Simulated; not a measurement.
Records of electronic-structure calculations.

### (InP)2(CdSe)2 [001] superlattice, started as zinc blende: relaxing the cell for a phonon run

Symmetry: Pmm2, No. 25, orthorhombic system. Conventional cell: a = 4.200 Å, b = 4.263 Å, c = 11.992 Å, α = 90.00°, β = 90.00°, γ = 90.00°. Nearest to Cd lie 2 P at 2.50 Å and 2 Se at 2.69 Å. Nearest to Cd lie 4 Se at 2.58 to 2.68 Å. In has 2 P at 2.51 Å and 2 Se at 2.67 Å nearest. Nearest to In lie 4 P at 2.52 to 2.60 Å. P has 4 In at 2.51 to 2.60 Å nearest. P has 2 Cd at 2.50 Å and 2 In at 2.52 Å nearest. Farther neighbours and most contacts between anions are not listed.

```
Cd In P Se
1.0
     2.97016    2.97016    0.00000
    -3.01474    3.01474    0.00000
     0.00000    0.00000   11.99249
Cd In P Se
2 2 2 2
Direct
  0.00000 0.00000 0.48119
  0.50000 0.50000 0.74241
  0.00000 0.00000 0.01595
  0.50000 0.50000 0.25555
  0.50000 0.00000 0.13086
  0.00000 0.50000 0.37151
  0.50000 0.00000 0.62125
  0.00000 0.50000 0.88128
```

```yaml
method: DFT PBEsol, scalar-relativistic, plane waves, PAW
program: unnamed code
settings_of_one_run: cutoff 420 eV, 8×8×4 k-mesh, Gaussian occupations, smearing width 0.01 eV
cost: 4 runs, 4.9 min in all on 4 threads of Arm Neoverse V1, shared host (the runs of this entry)
notes: The structure was built from a prototype and need not be the compound’s stable phase. The starting cell was built on a prototype and not taken from a measurement, so the phase need not exist.
space_group_after_relaxation_within_0p01_a: Pmm2
lattice_constant_a: 4.200 Å
lattice_constant_b: 4.263 Å
lattice_constant_c: 11.992 Å
volume_per_atom: 26.8 Å³
gap_on_the_k_mesh: 0.0650 eV
```

The largest force component left is 0.26 meV/Å and the pressure is 0.000 GPa, within the tolerances set. The cell now holds 26.85 Å³/atom. The relaxation keeps the symmetry of its start, so it says nothing on stability against lower symmetry.

[Logs are printed without paths, hosts, clocks, repeated set-up lines and the standing remarks that a program may print on its own settings, such as how far it seeks lower states.]

[Hosts, paths, dates, database ids (printed as entryN), source tags and the programs' standing remarks are cut or masked in the printed files.]
